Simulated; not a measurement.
Some values are withheld and marked by numbers in brackets.

### Work function of Sc(0001): what the settings cost and change

The cell holds 7 atoms: 7 Sc. Its edges and angles: a = 3.310 Å, b = 3.310 Å, c = 33.828 Å, α = 90.0°, β = 90.0°, γ = 60.0°. Vacuum lies along c.

```
Sc
1.0
     3.31000    0.00000    0.00000
     1.65500    2.86654    0.00000
     0.00000    0.00000   33.82842
Sc
7
Direct
  0.00000 0.00000 0.26605
  0.66667 0.66667 0.34403
  0.00000 0.00000 0.42202
  0.66667 0.66667 0.50000
  0.00000 0.00000 0.57798
  0.66667 0.66667 0.65597
  0.00000 0.00000 0.73395
```

* method: plane-wave DFT, PBE, built-in PAW (and 7 further levels or steps)
* program: unnamed code
* settings of one run: metal Sc, face 0001, setting PBE, built-in PAW (420 eV)
* cost: 10 runs, 15 min in all on 2 threads of Intel Xeon 6975P-C (Granite Rapids), shared host (the runs of this entry)
* notes: The program’s warnings: xc potential rough in thin density. The ladder’s slabs use the tabulated experimental lattice constant (two decimals; a low-temperature value for the alkali metals).
* work function, PBE, built-in PAW (420 eV): 3.647 eV
* work function, LDA, built-in PAW (420 eV): 3.781 eV
* work function, RPBE, built-in PAW (420 eV): 3.559 eV
* work function, r2SCAN, built-in PAW (500 eV): 3.748 eV
* work function, LDA, norm-conserving (1061 eV): 3.781 eV
* work function, PBE, all layers relaxed: 3.595 eV

PBE on the default files gives 3.65 eV, and the settings tried spread the value from 3.56 to 3.78 eV. At one geometry LDA lies 0.13 eV above PBE.

**Work function of Hf(0001): what the settings cost and change**

The cell holds 7 atoms: 7 Hf. Cell: a = 3.200 Å, b = 3.200 Å, c = 33.187 Å, α = 90.0°, β = 90.0°, γ = 60.0°. Vacuum lies along c.

```
Hf
1.0
     3.20000    0.00000    0.00000
     1.60000    2.77128    0.00000
     0.00000    0.00000   33.18720
Hf
7
Direct
  0.00000 0.00000 0.27119
  0.66667 0.66667 0.34746
  0.00000 0.00000 0.42373
  0.66667 0.66667 0.50000
  0.00000 0.00000 0.57627
  0.66667 0.66667 0.65254
  0.00000 0.00000 0.72881
```

- method: plane-wave DFT, PBE, built-in PAW (and 8 further levels or steps)
- program: unnamed code
- settings of one run: metal Hf, face 0001, setting PBE, built-in PAW (420 eV)
- cost: 11 runs, 18 min in all on 4 threads of Intel Xeon 6975P-C (Granite Rapids), shared host (the runs of this entry)
- notes: The program’s warnings: xc potential rough in thin density. The ladder’s slabs use the tabulated experimental lattice constant (two decimals; a low-temperature value for the alkali metals).
- work function, PBE, built-in PAW (420 eV): 4.360 eV
- work function, LDA, built-in PAW (420 eV): 4.547 eV
- work function, RPBE, built-in PAW (420 eV): 4.251 eV
- work function, r2SCAN, built-in PAW (500 eV): 4.462 eV
- work function, PBE, all layers relaxed: 4.335 eV
- work function, PBE with spin-orbit coupling (420 eV): 4.362 eV

PBE on the default files gives 4.36 eV, and the settings tried spread the value from 4.25 to 4.55 eV. At one geometry LDA lies 0.19 eV above PBE.

**Work function of V(100): what the settings cost and change**

The cell holds 7 atoms: 7 V. Its edges and angles: a = 3.020 Å, b = 3.020 Å, c = 27.060 Å, α = 90.0°, β = 90.0°, γ = 90.0°. Vacuum lies along c.

* method: plane-wave DFT, PBE, built-in PAW (and 7 further levels or steps)
* program: unnamed code
* settings of one run: metal V, face 100, setting PBE, built-in PAW (420 eV)
* cost: 10 runs, 21 min in all on 2 threads of Intel Xeon 6975P-C (Granite Rapids), shared host (the runs of this entry)
* notes: The program’s warnings: xc potential rough in thin density. The ladder’s slabs use the tabulated experimental lattice constant (two decimals; a low-temperature value for the alkali metals). The main runs have no spin polarisation; a magnetic state could lie lower and would change these results.
* work function, PBE, built-in PAW (420 eV): 3.857 eV
* work function, LDA, built-in PAW (420 eV): 4.095 eV
* work function, RPBE, built-in PAW (420 eV): 3.713 eV
* work function, r2SCAN, built-in PAW (500 eV): 3.864 eV
* work function, PBE, all layers relaxed: 3.731 eV

PBE on the default files gives 3.86 eV, and the settings tried spread the value from 3.71 to 4.10 eV. At one geometry LDA lies 0.24 eV above PBE.

**Work function of Ba(100): what the settings cost and change**

The cell holds 7 atoms: 7 Ba. Cell: a = 5.020 Å, b = 5.020 Å, c = 33.060 Å, α = 90.0°, β = 90.0°, γ = 90.0°. Vacuum lies along c.

```xyz
7
Lattice="5.0200 0.0000 0.0000 0.0000 5.0200 0.0000 0.0000 0.0000 33.0600" Properties=species:S:1:pos:R:3
Ba    0.0000    0.0000    9.0000
Ba    2.5100    2.5100   11.5100
Ba    0.0000    0.0000   14.0200
Ba    2.5100    2.5100   16.5300
Ba    0.0000    0.0000   19.0400
Ba    2.5100    2.5100   21.5500
Ba    0.0000    0.0000   24.0600
```

- method: plane-wave DFT, PBE, built-in PAW (and 8 further levels or steps)
- program: unnamed code
- settings of one run: metal Ba, face 100, setting PBE, built-in PAW (420 eV)
- cost: 11 runs, 23 min in all on 2 threads of Intel Xeon 6975P-C (Granite Rapids), shared host (the runs of this entry)
- notes: The program’s warnings: xc potential rough in thin density. The ladder’s slabs use the tabulated experimental lattice constant (two decimals; a low-temperature value for the alkali metals).
- work function, PBE, built-in PAW (420 eV): 2.364 eV
- work function, LDA, built-in PAW (420 eV): 2.534 eV
- work function, RPBE, built-in PAW (420 eV): [1]
- work function, r2SCAN, built-in PAW (500 eV): 2.335 eV
- work function, LDA, norm-conserving (770 eV): 2.534 eV
- work function, PBE, all layers relaxed: 2.358 eV
- work function, PBE with spin-orbit coupling (420 eV): 2.366 eV

### Work function of W(111): what the settings cost and change

The cell holds 11 atoms: 11 W. Its edges and angles: a = 4.469 Å, b = 4.469 Å, c = 27.122 Å, α = 90.0°, β = 90.0°, γ = 60.0°. Vacuum lies along c.

```
W
1.0
     4.46891    0.00000    0.00000
     2.23446    3.87019    0.00000
     0.00000    0.00000   27.12213
W
11
Cartesian
  4.4689 2.5801 9.0000
  0.0000 0.0000 9.9122
  2.2345 1.2901 10.8244
  4.4689 2.5801 11.7366
  0.0000 0.0000 12.6489
  2.2345 1.2901 13.5611
  4.4689 2.5801 14.4733
  0.0000 0.0000 15.3855
  2.2345 1.2901 16.2977
  4.4689 2.5801 17.2099
  0.0000 0.0000 18.1221
```

| Property | Result |
| --- | --- |
| method | plane-wave DFT, PBE, built-in PAW (and 8 further levels or steps) |
| program | unnamed code |
| settings of one run | metal W, face 111, setting PBE, built-in PAW (420 eV) |
| cost | 11 runs, 20 min in all on 4 threads of Intel Xeon 6975P-C (Granite Rapids), shared host (the runs of this entry) |
| notes | The program’s warnings: xc potential rough in thin density. The ladder’s slabs use the tabulated experimental lattice constant (two decimals; a low-temperature value for the alkali metals). |
| work function, PBE, built-in PAW (420 eV) | 3.955 eV |
| work function, LDA, built-in PAW (420 eV) | 4.240 eV |
| work function, RPBE, built-in PAW (420 eV) | 3.807 eV |
| work function, r2SCAN, built-in PAW (500 eV) | 3.963 eV |
| work function, LDA, norm-conserving (952 eV) | 4.241 eV |
| work function, PBE, all layers relaxed | 4.181 eV |
| work function, PBE with spin-orbit coupling (420 eV) | 3.990 eV |

PBE on the default files gives 3.96 eV, and the settings tried spread the value from 3.81 to 4.24 eV. At one geometry LDA lies 0.28 eV above PBE.

## Work function of Sr(100): what the settings cost and change

The cell holds 7 atoms: 7 Sr. Its edges and angles: a = 4.299 Å, b = 4.299 Å, c = 36.240 Å, α = 90.0°, β = 90.0°, γ = 90.0°. Vacuum lies along c.

```xyz
7
Lattice="4.2992 0.0000 0.0000 0.0000 4.2992 0.0000 0.0000 0.0000 36.2400" Properties=species:S:1:pos:R:3
Sr    0.0000    0.0000    9.0000
Sr    2.1496    2.1496   12.0400
Sr    0.0000    0.0000   15.0800
Sr    2.1496    2.1496   18.1200
Sr    0.0000    0.0000   21.1600
Sr    2.1496    2.1496   24.2000
Sr    0.0000    0.0000   27.2400
```

* method: plane-wave DFT, PBE, built-in PAW (and 8 further levels or steps)
* program: unnamed code
* settings of one run: metal Sr, face 100, setting PBE, built-in PAW (420 eV)
* cost: 11 runs, 24 min in all on 2 threads of Intel Xeon 6975P-C (Granite Rapids), shared host (the runs of this entry)
* notes: The program’s warnings: xc potential rough in thin density. The ladder’s slabs use the tabulated experimental lattice constant (two decimals; a low-temperature value for the alkali metals).
* work function, PBE, built-in PAW (420 eV): 2.551 eV
* work function, LDA, built-in PAW (420 eV): 2.680 eV
* work function, RPBE, built-in PAW (420 eV): 2.471 eV
* work function, r2SCAN, built-in PAW (500 eV): 2.561 eV
* work function, LDA, norm-conserving (925 eV): 2.681 eV
* work function, PBE, all layers relaxed: 2.538 eV
* work function, PBE with spin-orbit coupling (420 eV): 2.552 eV

PBE on the default files gives 2.55 eV, and the settings tried spread the value from 2.47 to 2.68 eV. At one geometry LDA lies 0.13 eV above PBE.

**Question.** What are the withheld values?

[1] work function, RPBE, built-in PAW (420 eV) (Ba(100)): 2.260 eV. PBE on the default files gives 2.36 eV, and the settings tried spread the value from 2.26 to 2.53 eV.

[Logs are printed without paths, hosts, clocks, repeated set-up lines and the standing remarks that a program may print on its own settings, such as how far it seeks lower states.]

[Hosts, paths, dates, database ids (printed as entryN), source tags and the programs' standing remarks are cut or masked in the printed files.]

[Maps of the electrostatic potential energy from the program leave out the sawtooth potential of an applied field or a dipole correction, so their vacuum need not be flat; planar profiles and work functions include it.]
